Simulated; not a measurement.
# Photoemission of amorphous Ge2Sb2Te5

Aim: make a small model of amorphous Ge2Sb2Te5 and see how disorder spreads its core levels and valence spectrum. Spin–orbit coupling is left out of the bands throughout.

Program: an electronic-structure code. Level of theory: DFT, PBEsol, plane-wave PAW, scalar-relativistic; PAW set soft_1. Results are calculated unless marked as measured.

### Step 1. The structure

The cell holds 36 atoms: 8 Ge, 8 Sb and 20 Te. Cell: a = 10.495 Å, b = 10.495 Å, c = 10.495 Å, α = 90.0°, β = 90.0°, γ = 90.0°. How the cell was made: glass; density 5.9 g/cm³; hottest run set to 1800 K; random start, relaxed, three short dynamics runs, relaxed.

### Step 2. Relaxation

Random starting positions are first pushed apart, with loose settings.

Input file input.yaml:

```yaml
crystal:
  lattice:
    - [10.4949782549, 0.0, 0.0]
    - [0.0, 10.4949782549, 0.0]
    - [0.0, 0.0, 10.4949782549]
  atoms:
    - { symbol: Ge, position: [0.9560017096, 0.2076818101, 0.8284448853] }
    - { symbol: Ge, position: [0.1492821231, 0.5128046164, 0.135919604] }
    - { symbol: Ge, position: [0.6890364798, 0.8417477243, 0.4255089974] }
    - { symbol: Ge, position: [0.9569260035, 0.8253329064, 0.3382153125] }
    - { symbol: Ge, position: [0.5757605479, 0.7533018647, 0.827103937] }
    - { symbol: Ge, position: [0.5178342136, 0.3224745588, 0.2824335172] }
    - { symbol: Ge, position: [0.6058649958, 0.3337644567, 0.6786487735] }
    - { symbol: Ge, position: [0.1367891495, 0.2489209376, 0.3828246666] }
    - { symbol: Sb, position: [0.3395155752, 0.1485687383, 0.4570193867] }
    - { symbol: Sb, position: [0.4378643577, 0.5742175899, 0.3732692235] }
    - { symbol: Sb, position: [0.6338250574, 0.114644359, 0.2330904742] }
    - { symbol: Sb, position: [0.767241017, 0.9871242719, 0.8080010793] }
    - { symbol: Sb, position: [0.738670675, 0.5784549926, 0.4507355668] }
    - { symbol: Sb, position: [0.2710244176, 0.8646031466, 0.0686556659] }
    - { symbol: Sb, position: [0.2775245595, 0.4575589324, 0.6748456217] }
    - { symbol: Sb, position: [0.709561005, 0.7916206001, 0.0443115003] }
    - { symbol: Te, position: [0.7905134973, 0.5316016892, 0.0130374321] }
    - { symbol: Te, position: [0.8096859409, 0.382161876, 0.3569255729] }
    - { symbol: Te, position: [0.2568537992, 0.8358738755, 0.4365490374] }
    - { symbol: Te, position: [0.1108531185, 0.8301568948, 0.88845748] }
    - { symbol: Te, position: [0.3755817197, 0.7252873265, 0.7416796446] }
    - { symbol: Te, position: [0.0262016279, 0.0941434549, 0.4737529758] }
    - { symbol: Te, position: [0.3964155882, 0.2980705763, 0.9640078843] }
    - { symbol: Te, position: [0.0771369756, 0.101919993, 0.9741055124] }
    - { symbol: Te, position: [0.1252793647, 0.5362061409, 0.3584664196] }
    - { symbol: Te, position: [0.4788562744, 0.5705702906, 0.13424308] }
    - { symbol: Te, position: [0.3680086262, 0.0949782369, 0.7450066028] }
    - { symbol: Te, position: [0.9855855591, 0.7485333058, 0.6482584711] }
    - { symbol: Te, position: [0.7072193134, 0.0388478481, 0.5686698221] }
    - { symbol: Te, position: [0.565936858, 0.841267768, 0.2190786738] }
    - { symbol: Te, position: [0.5194825968, 0.2963028084, 0.4912935859] }
    - { symbol: Te, position: [0.0500212868, 0.4227890965, 0.843226993] }
    - { symbol: Te, position: [0.6175315215, 0.9994129203, 0.979076563] }
    - { symbol: Te, position: [0.3979506372, 0.076087501, 0.2367156342] }
    - { symbol: Te, position: [0.8243896161, 0.1922728878, 0.1168502901] }
    - { symbol: Te, position: [0.8997174019, 0.2915807971, 0.6265031369] }
kpoints:
  mp_grid: { grid: [1, 1, 1] }
scf:
  occupations: { method: fermi_dirac, width: 0.1 }
  n_extra_bands: 24
hamiltonian:
  xc: pbesol
  pseudopotentials: { kind: paw, paw: { folder: soft_1 }, xc_functional: pbe }
output:
  forces: true
basis:
  ecutwfc: 320
relax:
  f_tol: 0.2
  max_steps: 25
```

Run with:

```bash
$ dft run input.yaml --threads 8 --pin off --max-ram 23552MiB --backend cpu --events-out ev --progress --plain --runs-dir out
```

Numbers of over 12 decimals in the logs are rounded to 6 here.

The log of the run:

```text
Warning: basis.ecutwfc = 320 eV is below the records' recommended 420 eV, and the density's cutoff is lower with it unless basis.ecutrho_ratio is high enough to keep the records' density cutoff: compare with a run at a higher cutoff
scf.n_extra_bands = 24 over 276 filled bands (N_el = 552.0): the run solves 300 bands
Engine: dft, x86_64-unknown-linux-gnu
Pseudopotentials: kind: paw
Pseudopotential: Ge, paw, valence charge 14, recommended cutoff 420 eV (normal), soft_1/Ge.paw
Pseudopotential: Sb, paw, valence charge 15, recommended cutoff 420 eV (normal), soft_1/Sb.paw
Pseudopotential: Te, paw, valence charge 16, recommended cutoff 420 eV (normal), soft_1/Te.paw
Functional definition: PBEsol
  exchange = pbesol_x
  correlation = pbesol_c
Crystal: 36 atoms, lattice volume = 1155.965 Å³
Basis set: ecut = 320 eV, 15155 PW (Γ), exchange–correlation on 128×128×128 points (8 copies of the dense FFT grid, shifted against one another)
Bands: 300, of which v1, the nominal top of the filled ones, is band 276 counted from 1 (275 counted from 0)
Symmetry: 1 space group operations
Space group: P1 (ITA 1), of the structure as read, at distance tolerance 1.0e-4 Å
k-points: 1
Non-local potential: Ge, projectors of the file, l = 0: 2, l = 1: 2, l = 2: 3, l = 3: 1
Non-local potential: Sb, projectors of the file, l = 0: 2, l = 1: 2, l = 2: 2, l = 3: 1
Non-local potential: Te, projectors of the file, l = 0: 2, l = 1: 2, l = 2: 2, l = 3: 1
PAW form: soft (Blöchl's): semilocal exchange-correlation on the pseudo side does not see the compensation charge
PAW frozen core: Ge, regenerated for the run's functional, and the local potential with it (the file was generated under x = pbe(κ = 0.804, μ = 0.219515), c = pbe(β = 0.066725))
PAW frozen core: Sb, regenerated for the run's functional, and the local potential with it (the file was generated under x = pbe(κ = 0.804, μ = 0.219515), c = pbe(β = 0.066725))
PAW frozen core: Te, regenerated for the run's functional, and the local potential with it (the file was generated under x = pbe(κ = 0.804, μ = 0.219515), c = pbe(β = 0.066725))
PAW one-centre angular grid: Ge, 590 points (default); XC on 64 Gauss nodes
PAW one-centre angular grid: Sb, 590 points (default); XC on 64 Gauss nodes
PAW one-centre angular grid: Te, 590 points (default); XC on 64 Gauss nodes
Initial density: superposition of atomic densities (chi_scale 0.1, normalization cell, long waves kept (reshape's long-wave potential 0.05 eV rms))
Initial wavefunctions: pseudopotential atomic-orbital guess
Functional: x = pbesol(κ = 0.804, μ = 0.123457), c = pbesol(β = 0.046)
SCF iter   1: F=—  HF=-223294.718495 eV  |F-HF|=—  |Δ(HF+E_count)|=         —  Δρ=1.88e-2  dr2=9.99e0  ethr=3.10e-3  ⟨swp⟩=6.0  Hψ=1163  notcnv=0
preconditioner: auto → LDOS  [metal: Δε(μ)=0.097 eV  Ē_g=6.722 eV  σ=0.100 eV  W_gap=0.23  n_scr=256 (ndim 8)  ℏωp=15.1 eV  f_vac=0.059  D(μ)=25.27/eV (n_scr^D=170)  β→1.0]
SCF iter   2: F=—  HF=-223293.377065 eV  |F-HF|=—  |Δ(HF+E_count)|=    1.34e0  Δρ=8.40e-3  dr2=1.49e0  ethr=1.81e-3  ⟨swp⟩=3.0  Hψ=644  notcnv=0
SCF iter   3: F=—  HF=-223293.064718 eV  |F-HF|=—  |Δ(HF+E_count)|=   3.12e-1  Δρ=3.48e-3  dr2=3.97e-1  ethr=2.71e-4  ⟨swp⟩=3.0  Hψ=607  notcnv=0
SCF iter   4: F=—  HF=-223292.990998 eV  |F-HF|=—  |Δ(HF+E_count)|=   7.37e-2  Δρ=1.09e-3  dr2=4.74e-2  ethr=7.20e-5  ⟨swp⟩=2.0  Hψ=545  notcnv=0
SCF iter   5: F=—  HF=-223292.984999 eV  |F-HF|=—  |Δ(HF+E_count)|=   6.00e-3  Δρ=3.74e-4  dr2=4.39e-3  ethr=8.58e-6  ⟨swp⟩=2.0  Hψ=364  notcnv=0
SCF iter   6: F=—  HF=-223292.984217 eV  |F-HF|=—  |Δ(HF+E_count)|=   7.82e-4  Δρ=1.20e-4  dr2=4.43e-4  ethr=7.96e-7  ⟨swp⟩=2.0  Hψ=588  notcnv=0
SCF iter   7: F=-223292.984122 eV  HF=-223292.984160 eV  |F-HF|=3.79e-5  |Δ(HF+E_count)|=   5.64e-5  Δρ=4.19e-5  dr2=5.09e-5  ethr=1.81e-8  ⟨swp⟩=3.0  Hψ=1340  notcnv=0
SCF 1 converged in 7 iterations: F = -223292.984122 eV  dr2 = 5.09e-5
  greatest PAW one-centre occupation: 0.999 electrons in one spin orbital (limit 2), on the Te atom at site 30 (counted from 0), in its partial waves of l = 2
relax step   1: F+E_penalty+E_count = -223292.98412245 eV  Δ(F+E_penalty+E_count) = +0.000e0 eV  max|allowed force component| = 6.662e0 eV/Å  Δτ_max = 0.0000 Å  (7 SCF iters, dr2 threshold 1.00e-4 eV, accepted)
Initial density: handed on by an earlier stage of this run
Initial wavefunctions: those handed on with the density
iter 1 solved again at ethr=1.24e-4 eV; its pass at ethr=3.10e-3 eV (dr2=6.84e-1 eV) is discarded
SCF iter   1: F=—  HF=-223304.320274 eV  |F-HF|=—  |Δ(HF+E_count)|=         —  Δρ=5.90e-3  dr2=6.83e-1  ethr=1.24e-4  ⟨swp⟩=1.0  Hψ=1392  notcnv=0
preconditioner: auto → LDOS  [metal: Δε(μ)=0.054 eV  Ē_g=6.546 eV  σ=0.100 eV  W_gap=0.13  n_scr=256 (ndim 8)  ℏωp=15.1 eV  f_vac=0.055  D(μ)=26.18/eV (n_scr^D=170)  β→1.0]
SCF iter   2: F=—  HF=-223304.250012 eV  |F-HF|=—  |Δ(HF+E_count)|=   7.03e-2  Δρ=2.06e-3  dr2=8.33e-2  ethr=1.24e-4  ⟨swp⟩=2.0  Hψ=559  notcnv=0
SCF iter   3: F=—  HF=-223304.236046 eV  |F-HF|=—  |Δ(HF+E_count)|=   1.40e-2  Δρ=9.28e-4  dr2=2.40e-2  ethr=1.51e-5  ⟨swp⟩=2.0  Hψ=567  notcnv=0
SCF iter   4: F=—  HF=-223304.230884 eV  |F-HF|=—  |Δ(HF+E_count)|=   5.16e-3  Δρ=2.83e-4  dr2=2.43e-3  ethr=4.34e-6  ⟨swp⟩=2.0  Hψ=532  notcnv=0
SCF iter   5: F=—  HF=-223304.230480 eV  |F-HF|=—  |Δ(HF+E_count)|=   4.04e-4  Δρ=8.62e-5  dr2=2.56e-4  ethr=4.40e-7  ⟨swp⟩=2.0  Hψ=370  notcnv=0
SCF iter   6: F=-223304.230426 eV  HF=-223304.230439 eV  |F-HF|=1.30e-5  |Δ(HF+E_count)|=   4.12e-5  Δρ=2.64e-5  dr2=1.77e-5  ethr=1.81e-8  ⟨swp⟩=3.0  Hψ=1119  notcnv=0
SCF 2 converged in 6 iterations: F = -223304.230426 eV  dr2 = 1.77e-5
relax step   2: F+E_penalty+E_count = -223304.23042590 eV  Δ(F+E_penalty+E_count) = -1.125e1 eV  max|allowed force component| = 3.511e0 eV/Å  Δτ_max = 0.1949 Å  (6 SCF iters, dr2 threshold 1.00e-4 eV, accepted)
SCF iter   1: F=—  HF=-223310.187797 eV  |F-HF|=—  |Δ(HF+E_count)|=         —  Δρ=4.86e-3  dr2=5.34e-1  ethr=1.31e-3  ⟨swp⟩=6.0  Hψ=1083  notcnv=0
preconditioner: auto → LDOS  [metal: Δε(μ)=0.111 eV  Ē_g=6.498 eV  σ=0.100 eV  W_gap=0.27  n_scr=256 (ndim 8)  ℏωp=15.1 eV  f_vac=0.047  D(μ)=21.25/eV (n_scr^D=122)  β→1.0]
SCF iter   2: F=—  HF=-223310.128988 eV  |F-HF|=—  |Δ(HF+E_count)|=   5.88e-2  Δρ=1.94e-3  dr2=8.86e-2  ethr=9.67e-5  ⟨swp⟩=2.0  Hψ=661  notcnv=0
SCF iter   3: F=—  HF=-223310.112386 eV  |F-HF|=—  |Δ(HF+E_count)|=   1.66e-2  Δρ=6.96e-4  dr2=1.36e-2  ethr=1.60e-5  ⟨swp⟩=2.0  Hψ=571  notcnv=0
SCF iter   4: F=—  HF=-223310.109466 eV  |F-HF|=—  |Δ(HF+E_count)|=   2.92e-3  Δρ=1.67e-4  dr2=7.79e-4  ethr=2.46e-6  ⟨swp⟩=2.0  Hψ=550  notcnv=0
[...]
relax step  16: F+E_penalty+E_count = -223322.44193672 eV  Δ(F+E_penalty+E_count) = -2.527e-1 eV  max|allowed force component| = 2.012e-1 eV/Å  Δτ_max = 0.1926 Å  (8 SCF iters, accepted)
relax step  17: F+E_penalty+E_count = -223322.65123152 eV  Δ(F+E_penalty+E_count) = -2.093e-1 eV  max|allowed force component| = 1.871e-1 eV/Å  Δτ_max = 0.1926 Å  (9 SCF iters, accepted)
relax step  18: F+E_penalty+E_count = -223322.82587227 eV  Δ(F+E_penalty+E_count) = -1.746e-1 eV  max|allowed force component| = 1.719e-1 eV/Å  Δτ_max = 0.1973 Å  (9 SCF iters, accepted)
SCF iter   1: F=—  HF=-223322.959868 eV  |F-HF|=—  |Δ(HF+E_count)|=         —  Δρ=3.50e-3  dr2=1.45e-1  ethr=2.26e-4  ⟨swp⟩=7.0  Hψ=939  notcnv=0
preconditioner: auto → LDOS  [insulator: Δε(μ)=0.334 eV  Ē_g=6.800 eV  σ=0.100 eV  W_gap=0.68  n_scr=256 (ndim 8)  ℏωp=15.1 eV  f_vac=0.036  D(μ)=8.04/eV (n_scr^D=26)  ε∞_Penn≈6.0  β→1.0]
SCF iter   2: F=—  HF=-223322.956960 eV  |F-HF|=—  |Δ(HF+E_count)|=   2.91e-3  Δρ=1.66e-3  dr2=9.24e-2  ethr=2.63e-5  ⟨swp⟩=2.0  Hψ=666  notcnv=0
SCF iter   3: F=—  HF=-223322.937341 eV  |F-HF|=—  |Δ(HF+E_count)|=   1.96e-2  Δρ=5.34e-4  dr2=1.52e-2  ethr=1.67e-5  ⟨swp⟩=2.0  Hψ=577  notcnv=0
SCF iter   4: F=—  HF=-223322.934772 eV  |F-HF|=—  |Δ(HF+E_count)|=   2.57e-3  Δρ=1.64e-4  dr2=8.91e-4  ethr=2.76e-6  ⟨swp⟩=2.0  Hψ=369  notcnv=0
SCF iter   5: F=—  HF=-223322.934615 eV  |F-HF|=—  |Δ(HF+E_count)|=   1.57e-4  Δρ=4.53e-5  dr2=4.62e-5  ethr=1.61e-7  ⟨swp⟩=2.0  Hψ=573  notcnv=0
SCF iter   6: F=—  HF=-223322.935386 eV  |F-HF|=—  |Δ(HF+E_count)|=   7.71e-4  Δρ=1.89e-5  dr2=1.04e-5  ethr=8.37e-9  ⟨swp⟩=2.0  Hψ=489  notcnv=0
SCF iter   7: F=—  HF=-223322.935386 eV  |F-HF|=—  |Δ(HF+E_count)|=   7.84e-7  Δρ=6.89e-6  dr2=1.11e-6  ethr=1.88e-9  ⟨swp⟩=2.0  Hψ=454  notcnv=0
SCF iter   8: F=—  HF=-223322.935386 eV  |F-HF|=—  |Δ(HF+E_count)|=   3.37e-8  Δρ=2.59e-6  dr2=1.70e-7  ethr=2.02e-10  ⟨swp⟩=2.0  Hψ=390  notcnv=0
SCF iter   9: F=-223322.935386 eV  HF=-223322.935386 eV  |F-HF|=8.09e-9  |Δ(HF+E_count)|=   7.86e-9  Δρ=9.47e-7  dr2=1.75e-8  ethr=1.81e-11  ⟨swp⟩=4.0  Hψ=949  notcnv=0
SCF 19 converged in 9 iterations: F = -223322.935386 eV  dr2 = 1.75e-8
relax step  19: F+E_penalty+E_count = -223322.93538556 eV  Δ(F+E_penalty+E_count) = -1.095e-1 eV  max|allowed force component| = 1.304e-1 eV/Å  Δτ_max = 0.1925 Å  (9 SCF iters, accepted)
SCF converged after 9 iterations
Free energy (F): -223322.935386 eV
Harris-Foulkes:  -223322.935386 eV  (|F-HF|=8.09e-9)
Internal energy: -223322.629746 eV  (E = F + TS)
E sigma→0 (E₀):  -223322.782566 eV
Entropy (-TS):   -0.305639 eV (-8.490 meV/atom)
Fermi energy:    8.275927 eV
--- Per-component energies (eV) ---
  E_band       = -8241.169760
  E_kinetic    = 5460.186299
  E_local      = -66721.489450  (includes V_loc(G=0)·N_el)
  E_nonlocal   = 6190.017169
  E_hartree    = 31540.419658
  E_xc         = -3784.984772
  E_vxc        = -3281.213334  (∫ρ·V_xc dr)
  E_paw        = -143306.791928  (= ΣΔE_a)
  E_vpaw       = -12969.524959  (= ΣTr[D̂ρ^β])
  E_aug_tail   = 0.012925  (compensation charges beyond the density's cutoff)
  E_ewald      = -52717.494215
  E_core_change = 17.494567  (= ΣΔE_core)
  E_smearing   = -0.305639  (= −TS)
  E_closure    = -0.000000  (closes the sum)
  Σ components = -223322.935386   (vs F -223322.935386, Δ=0.00e0)
--- Forces (eV/Å), atoms counted from 1 ---
  atom   1  Ge    -0.10824719     0.00483079    -0.06447414
  atom   2  Ge    -0.07598822    -0.06155353     0.04915066
  atom   3  Ge    -0.05678794     0.05178504    -0.00523131
  atom   4  Ge     0.13035918    -0.05536737     0.01549258
  atom   5  Ge    -0.04309480    -0.00932745    -0.05595488
  atom   6  Ge    -0.03901328    -0.03150693    -0.02238462
  atom   7  Ge     0.04737647     0.05321030    -0.03113202
  atom   8  Ge    -0.01087881     0.02594476     0.00866905
  atom   9  Sb     0.06714498     0.02417153    -0.05622589
  atom  10  Sb    -0.07176886    -0.00397646     0.05693713
  atom  11  Sb     0.00451298    -0.03128785     0.04474835
  atom  12  Sb     0.12782825    -0.10075740     0.04296789
  atom  13  Sb    -0.02095138    -0.06052947     0.05237468
  atom  14  Sb    -0.03015914     0.05303668    -0.03106516
  atom  15  Sb     0.06714359    -0.09285330    -0.02048163
  atom  16  Sb    -0.00541721    -0.04067266     0.01095300
  atom  17  Te     0.01645974    -0.00358850     0.00359303
  atom  18  Te     0.01883059     0.02747572     0.03724044
  atom  19  Te    -0.02189461    -0.03919273     0.03619132
  atom  20  Te     0.04539473     0.05654965    -0.03135849
  atom  21  Te     0.03467747     0.07117078    -0.02322138
  atom  22  Te    -0.07313553     0.10499341     0.06532115
  atom  23  Te    -0.08255142     0.08679948     0.04585420
  atom  24  Te     0.06201889    -0.01166117     0.06257237
  atom  25  Te     0.03123216    -0.03597672    -0.03027602
  atom  26  Te     0.07922158    -0.00517791    -0.02453628
  atom  27  Te    -0.06373543    -0.00971628     0.04552197
  atom  28  Te    -0.02393296     0.02132101     0.04002174
  atom  29  Te    -0.03913631     0.05770670    -0.08590991
  atom  30  Te    -0.03642072     0.01870979    -0.06576630
  atom  31  Te    -0.07449824     0.00766355    -0.01007295
  atom  32  Te     0.02916511    -0.09933510    -0.02850711
  atom  33  Te     0.03258615    -0.01068685    -0.05082713
  atom  34  Te    -0.02511163    -0.01226468     0.01832831
  atom  35  Te     0.08058422     0.07932847    -0.00062822
  atom  36  Te     0.02817730    -0.02928107     0.00210754
  max |Σ_I F_I| component: 1.58e-5 eV/Å
--- Relaxed structure (19 steps of the walk, 19 accepted, 0 SCFs on fresh bases) ---
  F+E_penalty+E_count = -223322.93538556 eV   max|allowed force component| = 1.304e-1 eV/Å
  atoms:
    - { symbol: Ge, position: [0.840130, 0.143547, 0.814356] }
    - { symbol: Ge, position: [0.139336, 0.549035, 0.166991] }
    - { symbol: Ge, position: [0.753976, 0.848064, 0.392324] }
    - { symbol: Ge, position: [1.005440, 0.850300, 0.364556] }
    - { symbol: Ge, position: [0.653362, 0.770003, 0.897505] }
    - { symbol: Ge, position: [0.579534, 0.360388, 0.270237] }
    - { symbol: Ge, position: [0.646033, 0.481578, 0.730629] }
    - { symbol: Ge, position: [0.044116, 0.260978, 0.241777] }
    - { symbol: Sb, position: [0.296527, 0.098322, 0.456273] }
    - { symbol: Sb, position: [0.423419, 0.588363, 0.473406] }
    - { symbol: Sb, position: [0.570705, 0.089764, 0.208603] }
    - { symbol: Sb, position: [0.782650, 0.903083, 0.707312] }
    - { symbol: Sb, position: [0.725376, 0.611744, 0.496132] }
    - { symbol: Sb, position: [0.268069, 0.799583, 0.127271] }
    - { symbol: Sb, position: [0.307728, 0.391365, 0.764017] }
    - { symbol: Sb, position: [0.849048, 0.815506, 0.074105] }
    - { symbol: Te, position: [0.811227, 0.533609, 0.093663] }
    - { symbol: Te, position: [0.829081, 0.400438, 0.339376] }
    - { symbol: Te, position: [0.271751, 0.824523, 0.405167] }
    - { symbol: Te, position: [0.071187, 0.781000, 0.905261] }
    - { symbol: Te, position: [0.376682, 0.656238, 0.736053] }
    - { symbol: Te, position: [0.012725, 0.098444, 0.446615] }
    - { symbol: Te, position: [0.532513, 0.339458, 0.923378] }
    - { symbol: Te, position: [0.094223, 0.094248, 0.893826] }
    - { symbol: Te, position: [0.129621, 0.516048, 0.442142] }
    - { symbol: Te, position: [0.399230, 0.556164, 0.132404] }
    - { symbol: Te, position: [0.325316, 0.057177, 0.740238] }
    - { symbol: Te, position: [1.004021, 0.755435, 0.612737] }
    - { symbol: Te, position: [0.624209, 0.046442, 0.510259] }
    - { symbol: Te, position: [0.584083, 0.807953, 0.207981] }
    - { symbol: Te, position: [0.518315, 0.328250, 0.529384] }
    - { symbol: Te, position: [0.087837, 0.470328, 0.902290] }
    - { symbol: Te, position: [0.565471, 1.026097, 0.911411] }
    - { symbol: Te, position: [0.302945, 0.140104, 0.165947] }
    - { symbol: Te, position: [0.857222, 0.130484, 0.082749] }
    - { symbol: Te, position: [0.862832, 0.346826, 0.658558] }
```

Run time: 51 s. Hardware: 8 threads of AMD EPYC 7B13 (Zen 3), shared host; peak memory 1.2 GiB.

Relaxation path:

| step | energy less that of the first step (eV) | largest force component (eV/Å) |
| --- | --- | --- |
| 1 | 0.0000 | 6.6623 |
| 2 | -11.2463 | 3.5108 |
| 3 | -17.1252 | 1.7538 |
| 4 | -20.5105 | 1.1262 |
| 5 | -22.8445 | 0.7412 |
| 6 | -24.3986 | 0.6345 |
| 7 | -25.2414 | 0.4702 |
| 8 | -25.9871 | 0.5260 |
| 9 | -26.6817 | 0.4874 |
| 10 | -27.2041 | 0.2506 |
| 11 | -27.7172 | 0.4783 |
| 12 | -28.1538 | 0.3351 |
| 13 | -28.5768 | 0.3788 |
| 14 | -28.9130 | 0.3396 |
| 15 | -29.2051 | 0.2407 |
| 16 | -29.4578 | 0.2012 |
| 17 | -29.6671 | 0.1872 |
| 18 | -29.8417 | 0.1719 |
| 19 | -29.9513 | 0.1304 |

The atoms that moved most (Å):

```
atom      dx      dy      dz  length
 Ge8  -0.973   0.127  -1.480   1.776
 Ge7   0.422   1.551   0.546   1.698
Te23   1.428   0.434  -0.426   1.553
Sb16   1.464   0.251   0.313   1.518
Te34  -0.997   0.672  -0.743   1.413
 Ge1  -1.216  -0.673  -0.148   1.398
Sb12   0.162  -0.882  -1.057   1.386
Sb15   0.317  -0.695   0.936   1.208
```

Numbers from this step:

| Item | Value |
| --- | --- |
| free energy | -223322.9354 eV |
| energy at zero smearing | -223322.7826 eV |
| smearing term TS | 0.3056 eV |
| Fermi energy | 8.276 eV |
| gap by band count | 0.3259 eV |
| symmetry operations | 1 |

The relaxation ends 832 meV an atom lower, with a largest force component of 0.13 eV/Å.

(Continued in part 2 of 7.)

[Logs are printed without paths, hosts, clocks, repeated set-up lines and the standing remarks that a program may print on its own settings, such as how far it seeks lower states.]

[Hosts, paths, dates, database ids (printed as entryN), source tags and the programs' standing remarks are cut or masked in the printed files.]

[Maps of the electrostatic potential energy from the program leave out the sawtooth potential of an applied field or a dipole correction, so their vacuum need not be flat; work functions include it.]
